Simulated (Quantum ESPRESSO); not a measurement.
# Li (Im-3m): a volume series of phonon spectra, part 2 of 6

Which modes of Li drive its thermal expansion?

Quantum ESPRESSO 7.5; DFT PBEsol, scalar-relativistic, plane waves, GBRV ultrasoft pseudopotentials.

So far. Step 2 (A first coarse run): The start is under -0.72 GPa at this level and looks like a metal on this mesh.

**3. Finding the static equilibrium**

Phonons are second derivatives about a minimum, so cell and atoms are relaxed first, inside the symmetry of the start.

Contents of relax.in:

```
&control
   calculation = 'vc-relax'
   prefix = 'x'
   outdir = './tmp'
   pseudo_dir = './pseudo'
   tprnfor = .true.
   tstress = .true.
   forc_conv_thr = 2.0d-05
   etot_conv_thr = 1.0d-07
   nstep = 40
/
&system
   ibrav = 0
   nat = 1
   ntyp = 1
   ecutwfc = 45.0
   ecutrho = 270.0
   occupations = 'smearing'
   smearing = 'mv'
   degauss = 0.02
/
&electrons
   conv_thr = 1.0d-11
   mixing_beta = 0.7
   electron_maxstep = 100
/
&ions
/
&cell
   press_conv_thr = 0.1
/
ATOMIC_SPECIES
 Li      6.9400  Li.upf
CELL_PARAMETERS angstrom
    -1.754650000    1.754650000    1.754650000
     1.754650000   -1.754650000    1.754650000
     1.754650000    1.754650000   -1.754650000
ATOMIC_POSITIONS crystal
 Li     0.000000000   0.000000000   0.000000000
K_POINTS automatic
 14 14 14 0 0 0
```

Launch:

```bash
$ OMP_NUM_THREADS=1 mpirun -n 8 pw.x -nk 8 -in relax.in > relax.out
```

Output:

```text
[banner, memory and clock lines left out]
Program PWSCF v.7.5

     Message from routine setup:
     using ibrav=0 with symmetry is DISCOURAGED, use correct ibrav instead

     G-vector sticks info

     bravais-lattice index     =            0
     lattice parameter (alat)  =       5.7431  a.u.
     unit-cell volume          =     145.8237 (a.u.)^3
     number of atoms/cell      =            1
     number of atomic types    =            1
     number of electrons       =         3.00
     number of Kohn-Sham states=            6
     kinetic-energy cutoff     =      45.0000  Ry
     charge density cutoff     =     270.0000  Ry
     scf convergence threshold =      1.0E-11
     mixing beta               =       0.7000
     number of iterations used =            8  plain     mixing
     energy convergence thresh.=      1.0E-07
     force convergence thresh. =      2.0E-05
     press convergence thresh. =      1.0E-01
     Exchange-correlation= SLA  PW   PSX  PSC
                           (   1   4  10   8   0   0   0)
     nstep                     =           40

     celldm(1)=   5.743148  celldm(2)=   0.000000  celldm(3)=   0.000000
     celldm(4)=   0.000000  celldm(5)=   0.000000  celldm(6)=   0.000000

     crystal axes: (cart. coord. in units of alat)
               a(1) = (  -0.577350   0.577350   0.577350 )
               a(2) = (   0.577350  -0.577350   0.577350 )
               a(3) = (   0.577350   0.577350  -0.577350 )

     reciprocal axes: (cart. coord. in units 2 pi/alat)
               b(1) = ( -0.000000  0.866025  0.866025 )
               b(2) = (  0.866025 -0.000000  0.866025 )
               b(3) = (  0.866025  0.866025  0.000000 )

     PseudoPot. # 1 for Li read from file:
     ./pseudo/Li.upf
     Pseudo is Ultrasoft, Zval =  3.0
     Using radial grid of  751 points,  5 beta functions with:
                l(1) =   0
                l(2) =   0
                l(3) =   0
                l(4) =   1
                l(5) =   1
     Q(r) pseudized with 10 coefficients,  rinner =    1.150   1.150   1.150

     atomic species   valence    mass     pseudopotential
     Li                3.00     6.94000     Li( 1.00)

     48 Sym. Ops., with inversion, found

   Cartesian axes

     site n.     atom                  positions (alat units)
         1        Li     tau(   1) = (   0.0000000   0.0000000   0.0000000  )

     number of k points=   104  Marzari-Vanderbilt smearing, width (Ry)=  0.0200

     Number of k-points >= 100: set verbosity='high' to print them.

     Dense  grid:    10889 G-vectors     FFT dimensions: (  32,  32,  32)

     Smooth grid:     5979 G-vectors     FFT dimensions: (  25,  25,  25)

     Initial potential from superposition of free atoms

     starting charge       2.5492, renormalised to       3.0000
     Starting wfcs are    5 randomized atomic wfcs +    1 random wfcs

     per-process dynamical memory:    12.8 Mb

     Self-consistent Calculation

     iteration #  1     ecut=    45.00 Ry     beta= 0.70
     Davidson diagonalization with overlap
     ethr =  1.00E-02,  avg # of iterations =  6.6

     total energy              =     -14.36603592 Ry
     estimated scf accuracy    <       0.16293958 Ry

     iteration #  2     ecut=    45.00 Ry     beta= 0.70
     Davidson diagonalization with overlap
     ethr =  5.43E-03,  avg # of iterations =  1.0

     total energy              =     -14.36802900 Ry
     estimated scf accuracy    <       0.00781877 Ry

     iteration #  3     ecut=    45.00 Ry     beta= 0.70
     Davidson diagonalization with overlap
     ethr =  2.61E-04,  avg # of iterations =  2.5

     total energy              =     -14.36961437 Ry
     estimated scf accuracy    <       0.00002392 Ry

     iteration #  4     ecut=    45.00 Ry     beta= 0.70
     Davidson diagonalization with overlap
     c_bands:  1 eigenvalues not converged
     c_bands:  1 eigenvalues not converged
     ethr =  7.97E-07,  avg # of iterations =  8.4

     total energy              =     -14.36970293 Ry
     estimated scf accuracy    <       0.00000538 Ry

     iteration #  5     ecut=    45.00 Ry     beta= 0.70
     Davidson diagonalization with overlap
     ethr =  1.79E-07,  avg # of iterations =  1.5

     total energy              =     -14.36970300 Ry
     estimated scf accuracy    <       0.00000065 Ry

     iteration #  6     ecut=    45.00 Ry     beta= 0.70
     Davidson diagonalization with overlap
     ethr =  2.18E-08,  avg # of iterations =  1.3

     total energy              =     -14.36970310 Ry
     estimated scf accuracy    <       0.00000001 Ry

     iteration #  7     ecut=    45.00 Ry     beta= 0.70
     Davidson diagonalization with overlap
     ethr =  3.75E-10,  avg # of iterations =  2.1

     total energy              =     -14.36970306 Ry
     estimated scf accuracy    <       0.00000008 Ry

     iteration #  8     ecut=    45.00 Ry     beta= 0.70
     Davidson diagonalization with overlap
     ethr =  3.75E-10,  avg # of iterations =  2.0

     total energy              =     -14.36970307 Ry
     estimated scf accuracy    <          5.3E-11 Ry

     iteration #  9     ecut=    45.00 Ry     beta= 0.70
     Davidson diagonalization with overlap
     ethr =  1.77E-12,  avg # of iterations =  3.5

     total energy              =     -14.36970307 Ry
     estimated scf accuracy    <          4.0E-11 Ry

     iteration # 10     ecut=    45.00 Ry     beta= 0.70
     Davidson diagonalization with overlap
     ethr =  1.33E-12,  avg # of iterations =  1.0

     total energy              =     -14.36970307 Ry
     estimated scf accuracy    <          6.5E-11 Ry

     iteration # 11     ecut=    45.00 Ry     beta= 0.70
     Davidson diagonalization with overlap
     ethr =  1.33E-12,  avg # of iterations =  2.0

     total energy              =     -14.36970307 Ry
     estimated scf accuracy    <          2.9E-11 Ry

     iteration # 12     ecut=    45.00 Ry     beta= 0.70
     Davidson diagonalization with overlap
     ethr =  9.52E-13,  avg # of iterations =  1.0

     total energy              =     -14.36970307 Ry
     estimated scf accuracy    <          1.9E-11 Ry

     iteration # 13     ecut=    45.00 Ry     beta= 0.70
     Davidson diagonalization with overlap
     ethr =  6.39E-13,  avg # of iterations =  1.0

     End of self-consistent calculation

     Number of k-points >= 100: set verbosity='high' to print the bands.

     the Fermi energy is     0.7406 ev

!    total energy              =     -14.36970307 Ry
     estimated scf accuracy    <          5.6E-12 Ry
     smearing contrib. (-TS)   =      -0.00013289 Ry
[...]
Total force =     0.000000     Total SCF correction =     0.000000

     Computing stress (Cartesian axis) and pressure

          total   stress  (Ry/bohr**3)                   (kbar)     P=       -0.00
  -0.00000001  -0.00000000   0.00000000           -0.00       -0.00        0.00
  -0.00000000  -0.00000001  -0.00000000           -0.00       -0.00       -0.00
   0.00000000   0.00000000  -0.00000001            0.00        0.00       -0.00

     Energy error            =      1.1E-08 Ry
     Gradient error          =      0.0E+00 Ry/Bohr
     Cell gradient error     =      1.4E-03 kbar

     bfgs converged in   8 scf cycles and   7 bfgs steps
     (criteria: energy <  1.0E-07 Ry, force <  2.0E-05 Ry/Bohr, cell <  1.0E-01 kbar)

     End of BFGS Geometry Optimization

     Final enthalpy           =     -14.3699586772 Ry

     File ./tmp/x.bfgs deleted, as requested
Begin final coordinates
     new unit-cell volume =    136.75229 a.u.^3 (    20.26460 Ang^3 )
     density =      0.56868 g/cm^3

CELL_PARAMETERS (angstrom)
  -1.717483887   1.717483887   1.717483887
   1.717483887  -1.717483887   1.717483887
   1.717483887   1.717483887  -1.717483887

ATOMIC_POSITIONS (crystal)
Li               0.0000000000        0.0000000000        0.0000000000
End final coordinates

     Writing config-only to output data dir ./tmp/x.save/ :
     XML data file

     Final scf calculation at the relaxed structure.
     The G-vectors are recalculated for the final unit cell
     Results may differ from those at the preceding step.

     G-vector sticks info

     bravais-lattice index     =            0
     lattice parameter (alat)  =       5.7431  a.u.
     unit-cell volume          =     136.7523 (a.u.)^3
     number of atoms/cell      =            1
     number of atomic types    =            1
     number of electrons       =         3.00
     number of Kohn-Sham states=            6
     kinetic-energy cutoff     =      45.0000  Ry
     charge density cutoff     =     270.0000  Ry
     scf convergence threshold =      1.0E-13
     mixing beta               =       0.7000
     number of iterations used =            8  plain     mixing
     press convergence thresh. =      1.0E-01
     Exchange-correlation= SLA  PW   PSX  PSC
                           (   1   4  10   8   0   0   0)

     celldm(1)=   5.743148  celldm(2)=   0.000000  celldm(3)=   0.000000
     celldm(4)=   0.000000  celldm(5)=   0.000000  celldm(6)=   0.000000

     crystal axes: (cart. coord. in units of alat)
               a(1) = (  -0.565121   0.565121   0.565121 )
               a(2) = (   0.565121  -0.565121   0.565121 )
               a(3) = (   0.565121   0.565121  -0.565121 )

     reciprocal axes: (cart. coord. in units 2 pi/alat)
               b(1) = (  0.000000  0.884766  0.884766 )
               b(2) = (  0.884766  0.000000  0.884766 )
               b(3) = (  0.884766  0.884766  0.000000 )

     PseudoPot. # 1 for Li read from file:
     ./pseudo/Li.upf
     Pseudo is Ultrasoft, Zval =  3.0
     Using radial grid of  751 points,  5 beta functions with:
                l(1) =   0
                l(2) =   0
                l(3) =   0
                l(4) =   1
                l(5) =   1
     Q(r) pseudized with 10 coefficients,  rinner =    1.150   1.150   1.150

     atomic species   valence    mass     pseudopotential
     Li                3.00     6.94000     Li( 1.00)

     48 Sym. Ops., with inversion, found

   Cartesian axes

     site n.     atom                  positions (alat units)
         1        Li     tau(   1) = (   0.0000000   0.0000000   0.0000000  )

     number of k points=   104  Marzari-Vanderbilt smearing, width (Ry)=  0.0200

     Number of k-points >= 100: set verbosity='high' to print them.

     Dense  grid:    10185 G-vectors     FFT dimensions: (  30,  30,  30)

     Smooth grid:     5481 G-vectors     FFT dimensions: (  25,  25,  25)

     Initial potential from superposition of free atoms

     starting charge       2.5492, renormalised to       3.0000
     Starting wfcs are    5 randomized atomic wfcs +    1 random wfcs

     per-process dynamical memory:    12.5 Mb

     Self-consistent Calculation

[...]
c_bands:  1 eigenvalues not converged
     c_bands:  3 eigenvalues not converged
     c_bands:  1 eigenvalues not converged
     c_bands:  1 eigenvalues not converged
     c_bands:  3 eigenvalues not converged
     c_bands:  3 eigenvalues not converged
     c_bands:  1 eigenvalues not converged
     c_bands:  1 eigenvalues not converged
     c_bands:  1 eigenvalues not converged
[...]
total energy              =     -14.36984423 Ry
[...]
iteration #  4     ecut=    45.00 Ry     beta= 0.70
     Davidson diagonalization with overlap
     c_bands:  1 eigenvalues not converged
     ethr =  8.01E-07,  avg # of iterations =  6.6

     total energy              =     -14.36995509 Ry
     estimated scf accuracy    <       0.00001003 Ry

     iteration #  5     ecut=    45.00 Ry     beta= 0.70
     Davidson diagonalization with overlap
     ethr =  3.34E-07,  avg # of iterations =  1.4

     total energy              =     -14.36995554 Ry
     estimated scf accuracy    <       0.00000069 Ry

     iteration #  6     ecut=    45.00 Ry     beta= 0.70
     Davidson diagonalization with overlap
     ethr =  2.30E-08,  avg # of iterations =  1.8

     total energy              =     -14.36995564 Ry
     estimated scf accuracy    <       0.00000002 Ry

     iteration #  7     ecut=    45.00 Ry     beta= 0.70
     Davidson diagonalization with overlap
     ethr =  6.14E-10,  avg # of iterations =  2.1

     total energy              =     -14.36995564 Ry
     estimated scf accuracy    <          3.4E-10 Ry

     iteration #  8     ecut=    45.00 Ry     beta= 0.70
     Davidson diagonalization with overlap
     ethr =  1.15E-11,  avg # of iterations =  2.7

     total energy              =     -14.36995564 Ry
     estimated scf accuracy    <          2.4E-10 Ry

     iteration #  9     ecut=    45.00 Ry     beta= 0.70
     Davidson diagonalization with overlap
     ethr =  7.97E-12,  avg # of iterations =  1.0

     total energy              =     -14.36995564 Ry
     estimated scf accuracy    <          3.2E-13 Ry

     iteration # 10     ecut=    45.00 Ry     beta= 0.70
     Davidson diagonalization with overlap
     ethr =  1.00E-13,  avg # of iterations =  2.5

     total energy              =     -14.36995564 Ry
     estimated scf accuracy    <          3.1E-13 Ry

     iteration # 11     ecut=    45.00 Ry     beta= 0.70
     Davidson diagonalization with overlap
     ethr =  1.00E-13,  avg # of iterations =  1.0

     End of self-consistent calculation

     Number of k-points >= 100: set verbosity='high' to print the bands.

     the Fermi energy is     0.9341 ev

!    total energy              =     -14.36995564 Ry
     estimated scf accuracy    <          2.1E-15 Ry
     smearing contrib. (-TS)   =      -0.00013810 Ry
     internal energy E=F+TS    =     -14.36981754 Ry

     The total energy is F=E-TS. E is the sum of the following terms:
     one-electron contribution =      -9.69245661 Ry
     hartree contribution      =       3.64412466 Ry
     xc contribution           =      -3.27567562 Ry
     ewald contribution        =      -5.04580998 Ry

     convergence has been achieved in  11 iterations

     Forces acting on atoms (cartesian axes, Ry/au):

     atom    1 type  1   force =     0.00000000    0.00000000    0.00000000

     Total force =     0.000000     Total SCF correction =     0.000000

     Computing stress (Cartesian axis) and pressure

          total   stress  (Ry/bohr**3)                   (kbar)     P=        0.00
   0.00000001   0.00000000   0.00000000            0.00        0.00        0.00
   0.00000000   0.00000001   0.00000000            0.00        0.00        0.00
   0.00000000   0.00000000   0.00000001            0.00        0.00        0.00

     XML data file, charge density, pseudopotentials, collected wavefunctions
```

It took 5.8 s on 8 MPI ranks of Arm Neoverse V2, shared host; 45 s of CPU time.

Step by step:

| step | energy less that of the first step (eV) | largest force (eV/Å) | volume (Å³) |
| --- | --- | --- | --- |
| 1 | 0.0000 | 0.0000 | 21.61 |
| 2 | -0.0004 | 0.0000 | 21.52 |
| 3 | -0.0010 | 0.0000 | 21.39 |
| 4 | -0.0018 | 0.0000 | 21.20 |
| 5 | -0.0026 | 0.0000 | 20.91 |
| 6 | -0.0034 | 0.0000 | 20.48 |
| 7 | -0.0035 | 0.0000 | 20.26 |
| 8 | -0.0035 | 0.0000 | 20.26 |
| 9 | -0.0034 | 0.0000 | 20.26 |

| conventional cell, symmetrised | before | after | change |
| --- | --- | --- | --- |
| a (Å) | 3.509 | 3.435 | -2.1 % |
| b (Å) | 3.509 | 3.435 | -2.1 % |
| c (Å) | 3.509 | 3.435 | -2.1 % |
| volume (Å³/atom) | 21.61 | 20.26 | -6.2 % |

The relaxed structure:

```xyz
1
Lattice="-1.7175 1.7175 1.7175 1.7175 -1.7175 1.7175 1.7175 1.7175 -1.7175" Properties=species:S:1:pos:R:3 pbc="T T T"
Li    0.0000    0.0000    0.0000
```

Numbers from this step:

```
volume per atom : 20.26 Å³
pressure        : 0 GPa
```

After the last step pw.x solved the final cell once more on a basis chosen for it, which moves the energy without moving the atoms.

(Part 2 of 6 ends here.)

[Logs are printed without paths, hosts, clocks, repeated set-up lines and the standing remarks that a program may print on its own settings, such as how far it seeks lower states.]

[Hosts, paths, dates, database ids (printed as entryN), source tags and the programs' standing remarks are cut or masked in the printed files.]

[A step with changed settings may run another functional than the one named; its input shows which.]

[Of the runs on displaced cells, only some may be shown.]
